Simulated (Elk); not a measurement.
## KCrF3: moments or none

Aim: find out whether KCrF3 carries moments when they start parallel, and what they gain.

Calculated with Elk 11.2.3 (patched build); LDA (Perdew-Wang); all-electron APW+lo, Dirac cores, scalar-relativistic bands.

## 1. The starting structure

It takes space group P4/mmm (No. 123, tetragonal). The conventional cell has a = 4.094 Å, b = 4.094 Å, c = 4.601 Å, α = 90.00°, β = 90.00°, γ = 90.00°. K has 12 F at 2.89 to 3.08 Å nearest. Nearest to Cr lie 6 F at 2.05 to 2.30 Å. Nearest to F lie 2 Cr at 2.30 Å and 4 K at 2.89 Å. Nearest to F lie 2 Cr at 2.05 Å and 4 K at 3.08 Å. Farther neighbours and most contacts between anions are not listed.

The cell comes from a database of computed structures and need not be the stable phase.

## 2. Order 1, typed as ferro +

The parallel start comes first: it fits the smallest cell, keeps the most symmetry and shows whether parallel moments form.

Moments are seeded by fields in the spheres (the last three columns under atoms), set against the wanted direction and reduced each loop.

elk.in reads:

```
tasks
  0
  33
  73

xctype
  3

rgkmax
  7.0

nempty
  12

swidth
  0.002

reducebf
  0.6

epsengy
  1e-05

maxscl
  100

lmaxi
  2

spincore
  .true.

lmaxapw
  6

lmaxo
  4

spinpol
  .true.

sppath
  './'

avec
  7.73580176103 0.00000000000 0.00000000000
  0.00000000000 7.73580176103 0.00000000000
  0.00000000000 0.00000000000 8.69394392882

atoms
  3
  'K.in'
  1
  0.5000000000 0.5000000000 0.5000000000   0.000000 0.000000 0.000000
  'Cr.in'
  1
  0.0000000000 0.0000000000 0.0000000000   0.000000 0.000000 -0.450000
  'F.in'
  3
  0.0000000000 0.0000000000 0.5000000000   0.000000 0.000000 0.000000
  0.0000000000 0.5000000000 0.0000000000   0.000000 0.000000 0.000000
  0.5000000000 0.0000000000 0.0000000000   0.000000 0.000000 0.000000

ngridk
  6 6 6

plot3d
  0 0 0
  1 0 0
  0 1 0
  0 0 1
  21 21 24
```

Command:

```bash
$ OMP_NUM_THREADS=2 elk
```

Numbers of over 12 decimals in the logs are rounded to 6 here.

The program printed:

```text
┌─────────────────────────┐
│ Elk code version 11.2.3 │
└─────────────────────────┘

All units are atomic (Hartree, Bohr, etc.)

┌─────────────────────────────────────────────────┐
│ Ground-state run starting from atomic densities │
└─────────────────────────────────────────────────┘

Lattice vectors :
   7.735801761       0.000000000       0.000000000
   0.000000000       7.735801761       0.000000000
   0.000000000       0.000000000       8.693943929

Reciprocal lattice vectors :
  0.8122216030       0.000000000       0.000000000
   0.000000000      0.8122216030       0.000000000
   0.000000000       0.000000000      0.7227082851

Unit cell volume      :    520.2684601
Brillouin zone volume :   0.4767734977

Muffin-tin inner radius fraction :   0.1000000000E-01

Nuclei treated as point charges

Species : 1 (K)
 parameters loaded from : K.in
 name : potassium
 nuclear charge    :   -19.00000000
 electronic charge :    19.00000000
 atomic mass :    71271.84090
 muffin-tin radius :    2.400000000
 number of radial points in muffin-tin :    497
 inner part over the whole radius :   0.9891652203E-02
 number on inner part of muffin-tin    :    349
 approximate nuclear radius :   0.6514746337E-04
 number of mesh points to nuclear radius :    160
 atomic positions (lattice), magnetic fields (Cartesian) :
  1 :   0.00000000  0.00000000  0.00000000    0.00000000  0.00000000  0.00000000

Species : 2 (Cr)
 parameters loaded from : Cr.in
 name : chromium
 nuclear charge    :   -24.00000000
 electronic charge :    24.00000000
 atomic mass :    94783.09202
 muffin-tin radius :    2.082491389
 number of radial points in muffin-tin :    497
 inner part over the whole radius :   0.9966004077E-02
 number on inner part of muffin-tin    :    349
 approximate nuclear radius :   0.6987106690E-04
 number of mesh points to nuclear radius :    166
 atomic positions (lattice), magnetic fields (Cartesian) :
  1 :   0.50000000  0.50000000  0.50000000    0.00000000  0.00000000 -0.45000000

Species : 3 (F)
 parameters loaded from : F.in
 name : fluorine
 nuclear charge    :   -9.000000000
 electronic charge :    9.000000000
 atomic mass :    34631.97045
 muffin-tin radius :    1.735409491
 number of radial points in muffin-tin :    297
 inner part over the whole radius :   0.9645426875E-02
 number on inner part of muffin-tin    :    204
 approximate nuclear radius :   0.5278478738E-04
 number of mesh points to nuclear radius :     89
 atomic positions (lattice), magnetic fields (Cartesian) :
  1 :   0.50000000  0.50000000  0.00000000    0.00000000  0.00000000  0.00000000
  2 :   0.50000000  0.00000000  0.50000000    0.00000000  0.00000000  0.00000000
  3 :   0.00000000  0.50000000  0.50000000    0.00000000  0.00000000  0.00000000

Total number of atoms per unit cell :    5
Total muffin-tin volume :    161.4133746
 ratio of muffin-tin to unit cell volume :   0.3102501631

Spin treatment :
 spin-polarised
 spin-polarised core states
 global magnetic field (Cartesian) :    0.000000000       0.000000000       0.000000000
 collinear magnetisation in z-direction

Number of Bravais lattice symmetries :   16
Number of crystal symmetries         :   16
Crystal has inversion symmetry
Real symmetric eigensolver will be used

k-point grid :      6     6     6
k-point offset :    0.000000000       0.000000000       0.000000000
k-point set is reduced with full crystal symmetry group
Total number of k-points :       40

Muffin-tin radius times maximum |G+k| :    7.000000000
 using average radius
Maximum |G+k| for APW functions       :    3.612448342
Maximum (1/2)|G+k|²                   :    6.524891510
Maximum |G| for potential and density :    12.00000000
Constant for pseudocharge density :    7
 order of it for each species :   12  12  12
 order of it for pair densities of each species (exact exchange by exxq0 0: 12) :   12  11   7
Radial integration step length :    1

G-vector grid sizes :     30    30    35
Number of G-vectors :    15145

Maximum angular momentum used for
 APW functions            :    6
 outer part of muffin-tin :    4
 inner part of muffin-tin :    2

Total nuclear charge    :   -70.00000000
Total core charge       :    26.00000000
Total valence charge    :    44.00000000
Total excess charge     :    0.000000000
Total electronic charge :    70.00000000

Effective Wigner radius, rₛ :    1.210636090

Number of empty states         :     60
Total number of valence states :    166
Total number of core states    :     26

Third-order local-orbitals added for an l without core states : T
Total number of local-orbitals :     64

Exchange-correlation functional :      3     0     0
 Perdew-Wang/Ceperley-Alder, Phys. Rev. B 45, 13244 (1992)
 gradient requirement :    0
 local density approximation (LDA)

Smearing type :    3
 Fermi-Dirac
Smearing width :   0.2000000000E-02
Effective electronic temperature (K) :    631.5500496

Mixing type :    3
 Broyden mixing, J. Phys. A: Math. Gen. 17, L317 (1984)

Kohn-Sham potential initialised from atomic data

┌──────────────────────────────┐
│ Self-consistent loop started │
└──────────────────────────────┘

┌─────────────────┐
│ Loop number : 1 │
└─────────────────┘

Energies :
 Fermi                       :     0.118383
 sum of occupied eigenvalues :     -1115.9782922133
 electron kinetic            :      1962.0912253734
 core electron kinetic       :      1749.7396964527
 Coulomb                     :     -3801.4850568482
 Coulomb potential           :     -2932.9694207876
 nuclear-nuclear             :     -315.19311768073
 electron-nuclear            :     -4048.5324541040
 Hartree                     :      562.24051493657
 Madelung                    :     -2335.0003464544
 xc potential                :     -144.95389810356
 xc effective B-field        :    -0.193376
 external B-field            :      0.000000
 exchange                    :     -102.95663623447
 correlation                 :     -5.474872
 electron entropic           :    -0.69718182882861E-03
 total energy                :     -1947.8260369394
 (external B-field energy excluded from total)

Density of states at Fermi energy :    53.52401990
 (states/Hartree/unit cell)

Estimated indirect band gap :   0.7353050800E-03
 from k-point 22 to k-point 25
Estimated direct band gap   :   0.6435125363E-02
 at k-point 3

Charges :
 core                        :    26.00000000
 valence                     :    44.00000000
 interstitial                :    4.714761869
 muffin-tins (core leakage)
  species : 1 (K)
   atom 1                    :    17.53317691     ( -0.3352398135E-05)
  species : 2 (Cr)
   atom 1                    :    21.34457571     ( -0.3447252558E-05)
  species : 3 (F)
[...]
species : 2 (Cr)
   atom 1                    :    3.057675703
  species : 3 (F)
   atom 1                    :   0.3684718485E-01
   atom 2                    :   0.4314052363E-01
   atom 3                    :   0.4314052363E-01
 total in muffin-tins        :    3.190826974
 total moment                :    3.751155244

┌─────────────────┐
│ Loop number : 2 │
└─────────────────┘

Energies :
 Fermi                       :     0.116772
 sum of occupied eigenvalues :     -1115.9586167300
 electron kinetic            :      1962.0466060523
 core electron kinetic       :      1749.6766184330
 Coulomb                     :     -3801.5755288634
 Coulomb potential           :     -2932.7483679034
 nuclear-nuclear             :     -315.19311768073
 electron-nuclear            :     -4048.9361743116
 Hartree                     :      562.55376312891
 Madelung                    :     -2335.2013449117
 xc potential                :     -145.11154198694
 xc effective B-field        :    -0.197826
 external B-field            :      0.000000
 exchange                    :     -102.96353721580
 correlation                 :     -5.474758
 electron entropic           :    -0.70642036712106E-03
 total energy                :     -1947.9679245247
 (external B-field energy excluded from total)

Density of states at Fermi energy :    55.23700238
 (states/Hartree/unit cell)

Estimated indirect band gap :   0.5480894427E-03
 from k-point 22 to k-point 25
Estimated direct band gap   :   0.4243574420E-02
 at k-point 15

Charges :
 core                        :    26.00000000
 valence                     :    44.00000000
 interstitial                :    4.708729617
 muffin-tins (core leakage)
  species : 1 (K)
   atom 1                    :    17.53224033     ( -0.3352433154E-05)
  species : 2 (Cr)
   atom 1                    :    21.37481742     ( -0.3447258766E-05)
  species : 3 (F)
   atom 1                    :    8.790782930     ( -0.4551326874E-05)
   atom 2                    :    8.796714849     ( -0.4551322238E-05)
   atom 3                    :    8.796714849     ( -0.4551322238E-05)
 total in muffin-tins        :    65.29127038
 total calculated charge     :    69.99714813
 total charge                :    70.00000000
 error                       :   0.2851870047E-02

Moments :
 interstitial                :   0.5523252913
 muffin-tins
  species : 1 (K)
   atom 1                    :   0.9290700403E-02
  species : 2 (Cr)
   atom 1                    :    3.083951697
  species : 3 (F)
   atom 1                    :   0.3664311608E-01
   atom 2                    :   0.4304743559E-01
   atom 3                    :   0.4304743559E-01
 total in muffin-tins        :    3.215980385
 total moment                :    3.768305676

RMS change in Kohn-Sham potential (target) :   0.3386034780     (  0.1000000000E-05)
Absolute change in total energy (target)   :   0.1418875853     (  0.1000000000E-04)

[... loops 3 to 17 left out ...]

┌──────────────────┐
│ Loop number : 18 │
└──────────────────┘

Energies :
 Fermi                       :     0.136725
 sum of occupied eigenvalues :     -1110.4229648438
 electron kinetic            :      1961.7619244543
 core electron kinetic       :      1749.8511326517
 Coulomb                     :     -3801.2793533035
 Coulomb potential           :     -2929.1457426709
 nuclear-nuclear             :     -315.19311768073
 electron-nuclear            :     -4051.9550596092
 Hartree                     :      565.86882398641
 Madelung                    :     -2336.7064819681
 xc potential                :     -142.80146855127
 xc effective B-field        :    -0.237677
 external B-field            :      0.000000
 exchange                    :     -102.74570276739
 correlation                 :     -5.462022
 electron entropic           :    -0.46367890835013E-03
 total energy                :     -1947.7256171450
 (external B-field energy excluded from total)

Density of states at Fermi energy :    36.84899682
 (states/Hartree/unit cell)

Estimated indirect band gap :   0.3373812096E-02
 from k-point 25 to k-point 13
Estimated direct band gap   :   0.1175110652E-01
 at k-point 35

Charges :
 core                        :    26.00000000
 valence                     :    44.00000000
 interstitial                :    4.969134206
 muffin-tins (core leakage)
  species : 1 (K)
   atom 1                    :    17.56709702     ( -0.3353973057E-05)
  species : 2 (Cr)
   atom 1                    :    21.91688329     ( -0.3447289714E-05)
  species : 3 (F)
   atom 1                    :    8.483505236     ( -0.4551308796E-05)
   atom 2                    :    8.531690126     ( -0.4551301757E-05)
   atom 3                    :    8.531690126     ( -0.4551301757E-05)
 total in muffin-tins        :    65.03086579
 total calculated charge     :    69.99724004
 total charge                :    70.00000000
 error                       :   0.2759956219E-02

Moments :
 interstitial                :   0.4527142634
 muffin-tins
  species : 1 (K)
   atom 1                    :   0.2207619423E-02
  species : 2 (Cr)
   atom 1                    :    3.463309611
  species : 3 (F)
   atom 1                    :   0.1841960323E-01
   atom 2                    :   0.3158233805E-01
   atom 3                    :   0.3158233805E-01
 total in muffin-tins        :    3.547101510
 total moment                :    3.999815773

RMS change in Kohn-Sham potential (target) :   0.1049049494E-06 (  0.1000000000E-05)
Absolute change in total energy (target)   :   0.2913090611E-05 (  0.1000000000E-04)

Convergence targets achieved

┌──────────────────┐
│ Loop number : 19 │
└──────────────────┘

Energies :
 Fermi                       :     0.136725
 sum of occupied eigenvalues :     -1110.4229667274
 electron kinetic            :      1961.7619233812
 core electron kinetic       :      1749.8511332118
 Coulomb                     :     -3801.2793508498
 Coulomb potential           :     -2929.1457430924
 nuclear-nuclear             :     -315.19311768073
 electron-nuclear            :     -4051.9550542781
 Hartree                     :      565.86882110904
 Madelung                    :     -2336.7064793036
 xc potential                :     -142.80146952333
 xc effective B-field        :    -0.237677
 external B-field            :      0.000000
 exchange                    :     -102.74570263032
 correlation                 :     -5.462022
 electron entropic           :    -0.46367906138291E-03
 total energy                :     -1947.7256156203
 (external B-field energy excluded from total)

Density of states at Fermi energy :    36.84901271
 (states/Hartree/unit cell)

Estimated indirect band gap :   0.3373806160E-02
 from k-point 25 to k-point 13
Estimated direct band gap   :   0.1175110569E-01
 at k-point 35

Charges :
 core                        :    26.00000000
 valence                     :    44.00000000
 interstitial                :    4.969134230
 muffin-tins (core leakage)
  species : 1 (K)
   atom 1                    :    17.56709700     ( -0.3353973606E-05)
  species : 2 (Cr)
   atom 1                    :    21.91688317     ( -0.3447289854E-05)
  species : 3 (F)
   atom 1                    :    8.483505349     ( -0.4551308786E-05)
   atom 2                    :    8.531690128     ( -0.4551301890E-05)
   atom 3                    :    8.531690128     ( -0.4551301890E-05)
 total in muffin-tins        :    65.03086577
 total calculated charge     :    69.99724004
 total charge                :    70.00000000
 error                       :   0.2759956332E-02

Moments :
 interstitial                :   0.4527160544
 muffin-tins
  species : 1 (K)
   atom 1                    :   0.2207643451E-02
  species : 2 (Cr)
   atom 1                    :    3.463309491
  species : 3 (F)
   atom 1                    :   0.1841893280E-01
   atom 2                    :   0.3158182584E-01
   atom 3                    :   0.3158182584E-01
 total in muffin-tins        :    3.547099719
 total moment                :    3.999815773

┌──────────────────────────────┐
│ Self-consistent loop stopped │
└──────────────────────────────┘

Wrote STATE.OUT
```

Run time: 5.2 min. Hardware: 2 threads of Intel Xeon Platinum 8488C (Sapphire Rapids), shared host; peak memory 0.12 GiB.

Spin moment in the muffin-tin sphere by atom:

| atom | spin moment in the muffin-tin sphere (μB) |
| --- | --- |
| K1 | 0.00 |
| Cr2 | 3.46 |
| F3 | 0.02 |
| F4 | 0.03 |
| F5 | 0.03 |

Numbers from this step:

```
density of states at the Fermi level : 1.354 states/eV/cell
moment between the spheres           : 0.4527 μB
magnetization                        : 4.000 μB
final state                          : ferromagnetic
```

After 19 cycles the largest moment stands at 3.46 μB.

(Continued in part 2 of 2.)

[Logs and program files are shortened in this print: banners, set-up blocks, solver, clock and traceback lines can be left out without a mark of their own.]

[Logs are printed without paths, hosts, clocks, repeated set-up lines and the standing remarks that a program may print on its own settings, such as how far it seeks lower states.]

[Hosts, paths, dates, database ids (printed as entryN), source tags and the programs' standing remarks are cut or masked in the printed files.]

[Where a cell is said to come from a database of computed structures, the database is the Materials Project.]
